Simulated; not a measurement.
# Simulated STM of 1T-CdClBr, 2 layers, AA, part 2 of 3

Aim: Tersoff-Hamann images and vacuum spectra of 1T-CdClBr, 2 layers, AA.

Plane-wave DFT, r2SCAN-D4, built-in PAW (the session's first sound run).

So far. Step 2 (Relaxation): The lattice constant a goes from 3.990 to 3.919 Å.

## Step 3: Band densities for the images

This step: plane-wave DFT, r2SCAN-D4, built-in PAW; Tersoff-Hamann images.

In the Tersoff-Hamann model the current follows the density of the states between the Fermi level and the bias, at the tip's place. That density is a faint tail, so the mesh is dense, empty bands are added and converged tightly, and narrow windows give the spectrum.

The cell differs from the one that the last finished run ended in (c 45.598 → 26.138 Å).

File input.yaml:

```yaml
crystal:
  lattice:
    - [3.9189496874, 0.0, 0.0]
    - [-1.9594748437, 3.3939099854, 0.0]
    - [0.0, 0.0, 26.1381773457]
  atoms:
    - { symbol: Br, position: [0.6666666667, 0.3333333333, 0.3251948247] }
    - { symbol: Cd, position: [0.0, 0.0, 0.3864152511] }
    - { symbol: Cl, position: [0.3333333333, 0.6666666667, 0.4400419282] }
    - { symbol: Br, position: [0.6666666667, 0.3333333333, 0.5599738527] }
    - { symbol: Cd, position: [0.0, 0.0, 0.6210336852] }
    - { symbol: Cl, position: [0.3333333333, 0.6666666667, 0.6748051753] }
kpoints:
  mp_grid: { grid: [18, 18, 1] }
hamiltonian:
  xc: r2scan
  dispersion: d4
scf:
  occupations: { method: fermi_dirac, width: 0.05 }
  convergence: { dr2_threshold: 1.0e-09 }
  n_extra_bands: 13
efield:
  axis: 3
  dipole_correction: true
  ramp_position: 0.97
  ramp_width: 0.06
output:
  band_densities:
    - { e_range: [-0.8, 0] }
    - { e_range: [-2.0, 0] }
    - { e_range: [-3.0, 0] }
    - { e_range: [0, 0.8] }
    - { e_range: [0, 2.0] }
    - { e_range: [0, 3.0] }
    - { e_range: [-3.0, -2.8] }
    - { e_range: [-2.8, -2.6] }
    - { e_range: [-2.6, -2.4] }
    - { e_range: [-2.4, -2.2] }
    - { e_range: [-2.2, -2.0] }
    - { e_range: [-2.0, -1.8] }
    - { e_range: [-1.8, -1.6] }
    - { e_range: [-1.6, -1.4] }
    - { e_range: [-1.4, -1.2] }
    - { e_range: [-1.2, -1.0] }
    - { e_range: [-1.0, -0.8] }
    - { e_range: [-0.8, -0.6] }
    - { e_range: [-0.6, -0.4] }
    - { e_range: [-0.4, -0.2] }
    - { e_range: [-0.2, 0.0] }
    - { e_range: [0.0, 0.2] }
    - { e_range: [0.2, 0.4] }
    - { e_range: [0.4, 0.6] }
    - { e_range: [0.6, 0.8] }
    - { e_range: [0.8, 1.0] }
    - { e_range: [1.0, 1.2] }
    - { e_range: [1.2, 1.4] }
    - { e_range: [1.4, 1.6] }
    - { e_range: [1.6, 1.8] }
    - { e_range: [1.8, 2.0] }
    - { e_range: [2.0, 2.2] }
    - { e_range: [2.2, 2.4] }
    - { e_range: [2.4, 2.6] }
    - { e_range: [2.6, 2.8] }
    - { e_range: [2.8, 3.0] }
  band_residual_tolerance: 0.0001
  dos: { projected: true, e_range: [-5, 4] }
  write_potential: true
  write_density: true
  volumetric_format: npy
```

On the command line:

```
> dft run input.yaml --threads 4 --pin off --max-ram 6144MiB --backend cpu --events-out ev --progress --plain --runs-dir out
```

Numbers of over 12 decimals in the logs are rounded to 6 here.

What it wrote:

```text
[...]
Crystal: 6 atoms, lattice volume = 347.652 Å³
Basis set: ecut = 500 eV, 8789 PW (Γ), exchange–correlation on 120×120×768 points (64 copies of the dense FFT grid, shifted against one another)
Bands: 47, of which v1, the nominal top of the filled ones, is band 34 counted from 1 (33 counted from 0)
Symmetry: 6 space group operations
[...]
k-points: 37 of 324 (time reversal used)
[...]
SCF iter   1: F=—  HF=-24296.822825 eV  |F-HF|=—  |Δ(HF+E_count)|=         —  Δρ=3.91e-3  dr2=6.57e-2  dr2_τ=4.27e-2  ethr=1.77e-3  p=-0.041 e·Å  D=-2.15e-2 V/Å  ΔV_dip=0.56 eV  dr2_dipole=6.33e-3  V_vac-E_F(+/−)=6.09/5.52 eV  ⟨swp⟩=10.4  Hψ=9607  notcnv=0  defer=85
efield: sawtooth ramp at fractional position 0.9700 (set: `efield.ramp_position`, or a place that a band, a saddle search or an elastic batch's reference lends), width 0.0600; the density the first Hamiltonian is built on has a dipole p = -0.041 e·Å; the dipole correction subtracts the counter field D = -2.15e-2 V/Å, which shifts the + side's vacuum level by +0.56 eV against the − side's; the planar-averaged density in the ramp window peaks in size at 3.1e-6 e/Å³
[...]
SCF iter   2: F=—  HF=-24296.842611 eV  |F-HF|=—  |Δ(HF+E_count)|=   1.98e-2  Δρ=1.92e-3  dr2=7.42e-3  dr2_τ=1.63e-3  ethr=9.67e-5  p=-0.002 e·Å  D=-1.02e-3 V/Å  ΔV_dip=0.03 eV  dr2_dipole=8.50e-4  V_vac-E_F(+/−)=5.78/5.75 eV  ⟨swp⟩=2.4  Hψ=2697  notcnv=0  defer=310
[...]
SCF iter  11: F=-24296.844788 eV  HF=-24296.844788 eV  |F-HF|=7.02e-10  |Δ(HF+E_count)|=  2.73e-10  Δρ=2.31e-7  dr2=6.21e-10  dr2_τ=1.37e-11  ethr=1.00e-12  p=-0.018 e·Å  D=-9.30e-3 V/Å  ΔV_dip=0.24 eV  dr2_dipole=9.84e-11  V_vac-E_F(+/−)=5.83/5.59 eV  ⟨swp⟩=6.8  Hψ=5905  notcnv=0
SCF 1 converged in 11 iterations: F = -24296.844788 eV  dr2 = 6.21e-10
[...]
SCF converged after 11 iterations
[...]
Free energy (F): -24296.844788 eV
[...]
Internal energy: -24296.844788 eV  (E = F + TS)
E sigma→0 (E₀):  -24296.844788 eV
Fermi energy:    -0.356588 eV
Dipole field:    D = -0.009294 V/Å  (p = -0.017856 e·Å, saw-weighted, corrected)
Work function:   Φ+ = 5.8311 eV   Φ− = 5.5882 eV
Levels:          The Fermi level and band energies are counted from a zero that moves with the ramp; work functions are not
[...]
--- Band table (eV; the first three rows and the last of 37) ---
  k-point 0: bands = [... 30 lower, -2.4062, -2.4062, -2.3003, -2.3003, 1.4634, 2.0137, 3.8583, 4.0027, ... 9 higher]
  k-point 1: bands = [... 30 lower, -2.5014, -2.4187, -2.3893, -2.3117, 1.5690, 2.0836, 3.9806, 4.1249, ... 9 higher]
  k-point 2: bands = [... 30 lower, -2.7437, -2.6121, -2.4527, -2.3424, 1.8426, 2.2606, 4.3034, 4.4479, ... 9 higher]
  k-point 36: bands = [... 30 lower, -3.2563, -2.9790, -2.9188, -2.6710, 2.7624, 2.9998, 5.8590, 5.9839, ... 9 higher]
--- Band densities, each state counted as filled ---
  window                                       electrons  max residual (eV)  cut levels
  e_range: [-0.8, 0]                            0.000000                  -           0
  e_range: [-2, 0]                              0.123457             4.1e-7           0
  e_range: [-3, 0]                              8.500000             1.5e-6           0
  e_range: [0, 0.8]                             0.000000                  -           0
  e_range: [0, 2]                               0.043210             6.9e-6           0
  e_range: [0, 3]                               2.197531             9.7e-6           0
  e_range: [-3, -2.8]                           0.765432             1.3e-6           0
  e_range: [-2.8, -2.6]                         1.722222             1.3e-6           0
  e_range: [-2.6, -2.4]                         2.197531             1.5e-6           0
  e_range: [-2.4, -2.2]                         2.660494             1.4e-6           0
  e_range: [-2.2, -2]                           1.030864             1.2e-6           0
  e_range: [-2, -1.8]                           0.123457             4.1e-7           0
  e_range: [-1.8, -1.6]                         0.000000                  -           0
  e_range: [-1.6, -1.4]                         0.000000                  -           0
  e_range: [-1.4, -1.2]                         0.000000                  -           0
  e_range: [-1.2, -1]                           0.000000                  -           0
  e_range: [-1, -0.8]                           0.000000                  -           0
  e_range: [-0.8, -0.6]                         0.000000                  -           0
  e_range: [-0.6, -0.4]                         0.000000                  -           0
  e_range: [-0.4, -0.2]                         0.000000                  -           0
  e_range: [-0.2, 0]                            0.000000                  -           0
  e_range: [0, 0.2]                             0.000000                  -           0
  e_range: [0.2, 0.4]                           0.000000                  -           0
  e_range: [0.4, 0.6]                           0.000000                  -           0
  e_range: [0.6, 0.8]                           0.000000                  -           0
  e_range: [0.8, 1]                             0.000000                  -           0
  e_range: [1, 1.2]                             0.000000                  -           0
  e_range: [1.2, 1.4]                           0.000000                  -           0
  e_range: [1.4, 1.6]                           0.000000                  -           0
  e_range: [1.6, 1.8]                           0.000000                  -           0
  e_range: [1.8, 2]                             0.043210             6.9e-6           0
  e_range: [2, 2.2]                             0.074074             7.4e-6           0
  e_range: [2.2, 2.4]                           0.006173             7.6e-6           0
  e_range: [2.4, 2.6]                           0.240741             8.4e-6           0
  e_range: [2.6, 2.8]                           0.796296             9.1e-6           0
  e_range: [2.8, 3]                             1.037037             9.7e-6           0
```

Elapsed: 44 s, on 4 threads of Arm Neoverse V2, shared host; peak memory 1.7 GiB; 2.9 min of CPU time.

The column dr2 measures how far the density is from self-consistency, as an energy; F and HF (Harris–Foulkes) agree once it is small.

This step gave:

| Quantity | Value |
| --- | --- |
| dipole along the normal | -0.01786 e·Å |
| decay constant at -2 V | 1.548 Å⁻¹ |
| decay constant at -3 V | 1.615 Å⁻¹ |
| decay constant at +2 V | 1.001 Å⁻¹ |
| decay constant at +3 V | 0.9658 Å⁻¹ |
| step between the vacuum levels | 0.2429 eV |
| ionisation energy, upper face | 7.775 eV |
| electron affinity, upper face | 4.011 eV |
| ionisation energy, lower face | 7.532 eV |

Tip height over the top atom over a1 and a2. Constant current at the density 7.810e-06 e/Å^3, sample bias +2 V.

Values in Å, 12 rows by 16 columns, each cell a mean:
```
2.49 2.49 2.50 2.50 2.51 2.51 2.52 2.52 2.52 2.52 2.51 2.51 2.50 2.50 2.49 2.49
2.49 2.50 2.51 2.52 2.53 2.54 2.55 2.55 2.54 2.53 2.52 2.51 2.50 2.49 2.49 2.49
2.50 2.51 2.52 2.54 2.55 2.56 2.57 2.56 2.55 2.54 2.52 2.51 2.49 2.49 2.49 2.49
2.50 2.52 2.54 2.56 2.57 2.57 2.57 2.56 2.55 2.53 2.51 2.49 2.48 2.48 2.48 2.49
2.50 2.53 2.55 2.56 2.57 2.57 2.56 2.55 2.53 2.51 2.49 2.47 2.47 2.46 2.47 2.48
2.51 2.53 2.55 2.56 2.56 2.56 2.54 2.53 2.50 2.48 2.47 2.45 2.45 2.45 2.47 2.48
2.50 2.52 2.54 2.54 2.54 2.53 2.52 2.50 2.48 2.46 2.44 2.44 2.44 2.45 2.46 2.48
2.50 2.51 2.52 2.52 2.52 2.51 2.49 2.47 2.45 2.44 2.43 2.43 2.44 2.45 2.47 2.48
2.50 2.50 2.51 2.50 2.50 2.48 2.47 2.46 2.44 2.44 2.43 2.44 2.45 2.46 2.47 2.48
2.49 2.50 2.50 2.49 2.48 2.48 2.46 2.46 2.45 2.45 2.45 2.45 2.46 2.47 2.48 2.49
2.49 2.49 2.49 2.49 2.48 2.48 2.47 2.47 2.47 2.47 2.47 2.47 2.48 2.48 2.49 2.49
2.49 2.49 2.49 2.49 2.49 2.49 2.49 2.49 2.49 2.49 2.49 2.49 2.49 2.49 2.49 2.49
```
Columns: a1 from 0 to 0.967; rows upwards: a2 from 0 to 0.967.

Tip height over the top atom over a1 and a2. Constant current at the density 1.916e-04 e/Å^3, sample bias +3 V.

Values in Å, 12 rows by 16 columns, each cell a mean:
```
2.41 2.42 2.44 2.47 2.50 2.52 2.54 2.54 2.54 2.53 2.51 2.48 2.46 2.43 2.41 2.40
2.43 2.45 2.47 2.50 2.52 2.54 2.55 2.55 2.55 2.53 2.51 2.48 2.45 2.43 2.42 2.42
2.46 2.49 2.51 2.53 2.55 2.56 2.56 2.56 2.55 2.53 2.51 2.48 2.46 2.45 2.44 2.45
2.50 2.52 2.54 2.55 2.56 2.56 2.56 2.56 2.55 2.53 2.51 2.49 2.47 2.46 2.47 2.48
2.53 2.54 2.55 2.56 2.56 2.56 2.56 2.56 2.54 2.53 2.51 2.50 2.49 2.48 2.49 2.51
2.54 2.55 2.55 2.55 2.55 2.55 2.55 2.55 2.54 2.52 2.51 2.50 2.50 2.50 2.51 2.52
2.53 2.53 2.54 2.53 2.54 2.54 2.53 2.53 2.52 2.51 2.51 2.50 2.50 2.51 2.52 2.53
2.51 2.51 2.51 2.51 2.51 2.51 2.51 2.51 2.51 2.50 2.50 2.50 2.50 2.51 2.51 2.51
2.48 2.47 2.47 2.47 2.48 2.48 2.49 2.50 2.50 2.50 2.50 2.50 2.50 2.49 2.49 2.48
2.44 2.44 2.44 2.45 2.46 2.47 2.48 2.49 2.50 2.51 2.50 2.50 2.49 2.48 2.46 2.45
2.41 2.41 2.42 2.43 2.45 2.47 2.49 2.51 2.52 2.52 2.51 2.50 2.48 2.46 2.44 2.42
2.40 2.41 2.42 2.44 2.47 2.49 2.51 2.53 2.53 2.53 2.51 2.49 2.47 2.44 2.42 2.41
```
Columns: a1 from 0 to 0.967; rows upwards: a2 from 0 to 0.967.

Tip height over the top atom over a1 and a2. Constant current at the density 1.009e-07 e/Å^3, sample bias -2 V.

Values in Å, 12 rows by 16 columns, each cell a mean:
```
2.14 2.30 2.42 2.52 2.58 2.61 2.63 2.64 2.63 2.63 2.60 2.56 2.48 2.37 2.23 2.10
2.32 2.46 2.55 2.60 2.62 2.61 2.60 2.60 2.61 2.62 2.61 2.57 2.49 2.36 2.20 2.16
2.47 2.57 2.61 2.61 2.57 2.50 2.47 2.51 2.58 2.61 2.61 2.56 2.45 2.29 2.18 2.30
2.56 2.61 2.61 2.56 2.44 2.30 2.35 2.50 2.59 2.62 2.60 2.52 2.37 2.21 2.26 2.43
2.61 2.63 2.60 2.52 2.40 2.37 2.48 2.58 2.63 2.62 2.56 2.44 2.28 2.25 2.40 2.53
2.63 2.63 2.60 2.55 2.52 2.55 2.60 2.63 2.63 2.58 2.48 2.34 2.25 2.34 2.49 2.58
2.62 2.63 2.62 2.61 2.61 2.62 2.63 2.61 2.56 2.47 2.34 2.23 2.26 2.40 2.52 2.59
2.59 2.60 2.61 2.61 2.60 2.59 2.56 2.51 2.42 2.31 2.19 2.16 2.27 2.39 2.49 2.55
2.51 2.54 2.55 2.53 2.50 2.45 2.38 2.31 2.25 2.21 2.20 2.20 2.24 2.31 2.39 2.46
2.39 2.42 2.41 2.37 2.30 2.24 2.24 2.28 2.34 2.36 2.35 2.31 2.25 2.21 2.25 2.33
2.21 2.22 2.20 2.18 2.21 2.30 2.40 2.48 2.52 2.52 2.49 2.43 2.33 2.22 2.16 2.18
2.06 2.12 2.21 2.32 2.42 2.51 2.56 2.60 2.61 2.60 2.56 2.51 2.42 2.32 2.20 2.10
```
Columns: a1 from 0 to 0.967; rows upwards: a2 from 0 to 0.967.

Tip height over the top atom over a1 and a2. Constant current at the density 6.101e-10 e/Å^3, sample bias -2 V.

Values in Å, 12 rows by 16 columns, each cell a mean:
```
3.954 3.968 3.986 4.003 4.016 4.024 4.029 4.030 4.030 4.028 4.022 4.012 3.996 3.978 3.961 3.951
3.972 3.992 4.009 4.019 4.020 4.016 4.011 4.010 4.015 4.021 4.021 4.013 3.997 3.977 3.961 3.958
3.995 4.013 4.021 4.015 3.999 3.982 3.975 3.984 4.002 4.017 4.021 4.012 3.993 3.973 3.965 3.974
4.015 4.024 4.018 3.997 3.970 3.952 3.957 3.981 4.007 4.022 4.022 4.007 3.987 3.973 3.976 3.994
4.028 4.027 4.011 3.985 3.963 3.960 3.978 4.005 4.025 4.029 4.019 4.001 3.984 3.982 3.996 4.016
4.034 4.028 4.012 3.995 3.987 3.994 4.011 4.027 4.034 4.027 4.011 3.995 3.987 3.995 4.012 4.028
4.032 4.027 4.019 4.014 4.015 4.022 4.029 4.031 4.025 4.012 3.998 3.989 3.991 4.003 4.018 4.029
4.022 4.022 4.021 4.021 4.021 4.021 4.020 4.014 4.005 3.995 3.988 3.987 3.992 4.001 4.011 4.019
4.003 4.007 4.008 4.006 4.003 3.998 3.994 3.991 3.989 3.988 3.988 3.988 3.988 3.990 3.993 3.998
3.982 3.984 3.983 3.980 3.977 3.977 3.981 3.988 3.996 3.999 3.998 3.992 3.984 3.977 3.975 3.978
3.960 3.960 3.961 3.963 3.970 3.982 3.996 4.010 4.018 4.019 4.012 3.999 3.985 3.972 3.963 3.960
3.949 3.953 3.962 3.975 3.991 4.007 4.020 4.029 4.033 4.029 4.020 4.007 3.990 3.974 3.960 3.952
```
Columns: a1 from 0 to 0.967; rows upwards: a2 from 0 to 0.967.

Density over a1 and a2. Constant height 4 Å over the top atom, sample bias +3 V.

Values in units of 1e-5 e/Å³, 12 rows by 16 columns, each cell a mean:
```
1.0 1.0 1.0 1.1 1.1 1.1 1.1 1.1 1.1 1.1 1.1 1.1 1.0 1.0 1.0 1.0
1.0 1.0 1.1 1.1 1.1 1.1 1.1 1.1 1.1 1.1 1.1 1.1 1.0 1.0 1.0 1.0
1.1 1.1 1.1 1.1 1.1 1.1 1.1 1.1 1.1 1.1 1.1 1.1 1.1 1.0 1.0 1.0
1.1 1.1 1.1 1.1 1.1 1.1 1.1 1.1 1.1 1.1 1.1 1.1 1.1 1.1 1.1 1.1
1.1 1.1 1.1 1.1 1.1 1.1 1.1 1.1 1.1 1.1 1.1 1.1 1.1 1.1 1.1 1.1
1.1 1.1 1.1 1.1 1.1 1.1 1.1 1.1 1.1 1.1 1.1 1.1 1.1 1.1 1.1 1.1
1.1 1.1 1.1 1.1 1.1 1.1 1.1 1.1 1.1 1.1 1.1 1.1 1.1 1.1 1.1 1.1
1.1 1.1 1.1 1.1 1.1 1.1 1.1 1.1 1.1 1.1 1.1 1.1 1.1 1.1 1.1 1.1
1.1 1.1 1.1 1.1 1.1 1.1 1.1 1.1 1.1 1.1 1.1 1.1 1.1 1.1 1.1 1.1
1.0 1.0 1.0 1.0 1.1 1.1 1.1 1.1 1.1 1.1 1.1 1.1 1.1 1.1 1.1 1.0
1.0 1.0 1.0 1.0 1.0 1.1 1.1 1.1 1.1 1.1 1.1 1.1 1.1 1.1 1.0 1.0
1.0 1.0 1.0 1.0 1.1 1.1 1.1 1.1 1.1 1.1 1.1 1.1 1.1 1.0 1.0 1.0
```
Columns: a1 from 0 to 0.967; rows upwards: a2 from 0 to 0.967.

Local density of states 4 A over the top atom against energy, zero at the Fermi level of the run, which the smearing sets inside the gap; values in e/(Å³ eV):

```
energy (eV)  mean over the cell  over Cl (atom 6)  over Cd (atom 5)  over Br (atom 4)
      -2.90              8.3e-7            1.4e-6            5.1e-7            6.1e-7
      -2.50              1.7e-6            3.3e-6            1.1e-6            9.0e-7
      -2.10              1.2e-7            1.4e-7            9.8e-8            1.0e-7
      -1.70                   0                 0                 0                 0
      -1.30                   0                 0                 0                 0
      -0.90                   0                 0                 0                 0
      -0.50                   0                 0                 0                 0
      -0.10                   0                 0                 0                 0
       0.10                   0                 0                 0                 0
       0.50                   0                 0                 0                 0
       0.90                   0                 0                 0                 0
       1.30                   0                 0                 0                 0
       1.70                   0                 0                 0                 0
       2.10              3.3e-6            3.4e-6            3.2e-6            3.1e-6
       2.50              1.3e-5            1.4e-5            1.3e-5            1.3e-5
       2.90              1.8e-5            2.0e-5            1.6e-5            1.9e-5
```

States from 0 to 2 eV. Planar mean of the window's density against height over the top atom:

```
height over the top atom (Å)  planar mean of the window's density (e/Å³)
                        1.50                                      4.3e-5
                        1.75                                      2.9e-5
                        2.00                                      1.9e-5
                        2.25                                      1.2e-5
                        2.50                                      7.8e-6
                        2.75                                      4.9e-6
                        3.00                                      3.0e-6
                        3.25                                      1.9e-6
                        3.50                                      1.1e-6
                        3.75                                      6.9e-7
                        4.00                                      4.2e-7
                        4.25                                      2.5e-7
                        4.50                                      1.5e-7
                        4.75                                      9.2e-8
                        5.00                                      5.6e-8
                        5.25                                      3.3e-8
                        5.50                                      2.0e-8
                        5.75                                      1.2e-8
                        6.00                                      7.4e-9
                        6.25                                      4.5e-9
                        6.50                                      2.8e-9
                        6.75                                      1.8e-9
```

Projected DOS per atom over height of the atomic layer and energy from the Fermi level. Layers: Br Cd Cl Br Cd Cl from below.

Values in states/eV, 22 rows by 6 columns, each cell a mean:
```
0.00 0.00 0.00 0.00 0.00 0.00
0.03 0.11 0.03 0.22 0.82 0.19
0.60 2.18 0.52 0.51 1.84 0.44
0.17 0.60 0.14 0.09 0.28 0.07
0.04 0.11 0.02 0.02 0.06 0.01
0.01 0.02 0.00 0.00 0.01 0.00
0.00 0.00 0.00 0.00 0.00 0.00
0.00 0.00 0.00 0.00 0.00 0.00
0.00 0.00 0.00 0.00 0.00 0.00
0.00 0.00 0.00 0.00 0.00 0.00
0.00 0.00 0.00 0.00 0.00 0.00
0.00 0.00 0.00 0.00 0.00 0.00
0.00 0.00 0.00 0.00 0.00 0.00
0.00 0.00 0.00 0.00 0.00 0.00
0.49 0.02 0.05 1.16 0.05 0.15
3.64 0.23 1.50 4.68 0.29 1.68
2.91 0.18 1.13 1.31 0.09 1.03
0.92 0.05 1.39 0.91 0.07 2.05
1.45 0.08 2.54 1.52 0.08 2.91
1.08 0.07 2.20 0.93 0.06 1.75
0.78 0.06 1.33 0.98 0.06 1.21
1.01 0.09 1.06 0.76 0.11 0.71
```
Columns: height of the atomic layer (Å) from 8.5 to 17.6 (not evenly spaced); rows upwards: energy from the Fermi level (eV) from -4.97 to 3.92.

Band density in the ca plane at fractional y = 0.000, with atoms of Cd within 0.2 Å of it.

Ten even steps from '0' (0.00 × 1e-3 Å⁻³) to '9' (8.50 × 1e-3 Å⁻³), each cell a mean:
```
00000000000000000000000000000000000000003750
00000000000000000000000000000000000000000210
00000000000000000000000000000000000123210000
00000000000000000000000000000000001257520000
00000000000000000000000000000000001489731000
00000000000000000000000000000000001378631000
00000000000000000000000000000000000245310000
00000000000000000000000000000000000011100000
00000000000000000000000000000000000000002431
00000000000000000000000000000000000000003960
```
Columns run along c (16.0 Å, from fractional 0.05 to 0.66 of the cell), rows up along a (3.9 Å). Atoms in or near the plane, at fractional coordinates: Cd at (0.39, 0.00), Cd at (0.62, 0.00).

Band density in the ca plane at fractional y = 0.000, with atoms of Cd within 0.2 Å of it.

Ten even steps from '0' (0.00 Å⁻³) to '9' (0.31 Å⁻³), each cell a mean:
```
00000000000000000015740000000000000157300000
00000000000000000001110000000000000011100000
00000000000000111100000000000001111000000000
00000000000001233210000000000012332100000000
00000000000001344310000111000013443100001110
00000000000001234210000010000012442100001100
00000000000000122100000000000011221000000000
00000000000000010000000000000000110000000000
00000000000000000003430000000000000134200000
00000000000000000006940000000000000179400000
```
Columns run along c (16.0 Å, from fractional 0.11 to 0.72 of the cell), rows up along a (3.9 Å). Atoms in or near the plane, at fractional coordinates: Cd at (0.39, 0.00), Cd at (0.62, 0.00).

Band density in the ca plane at fractional y = 0.000, with atoms of Cd within 0.2 Å of it.

Ten steps, logarithmic in the rise over the least value, from '0' (0.00 × 1e-3 Å⁻³) to '9' (2.99 × 1e-3 Å⁻³), each cell a mean:
```
00000000000001122344566588687655444445654765
00000000000001123334456667777654443334565556
00000000000001123333335677765544433322345665
00000000000001123332101455433334433210023443
00000000000001123332120133211233333211102221
00000000000001123332110244322233333211012331
00000000000001123332113566654444433211134554
00000000000001123333446777776554443333456666
00000000000001123344566556787655443344564445
00000000000001122344566699688765444445656984
```
Columns run along c (16.0 Å, from fractional 0.05 to 0.66 of the cell), rows up along a (3.9 Å). Atoms in or near the plane, at fractional coordinates: Cd at (0.39, 0.00), Cd at (0.62, 0.00).

Over the biases and setpoints the corrugation runs from 0.034 to 0.83 Å.

(Continued in part 3 of 3.)

[Logs are printed without paths, hosts, clocks, repeated set-up lines and the standing remarks that a program may print on its own settings, such as how far it seeks lower states.]

[Hosts, paths, dates, database ids (printed as entryN), source tags and the programs' standing remarks are cut or masked in the printed files.]
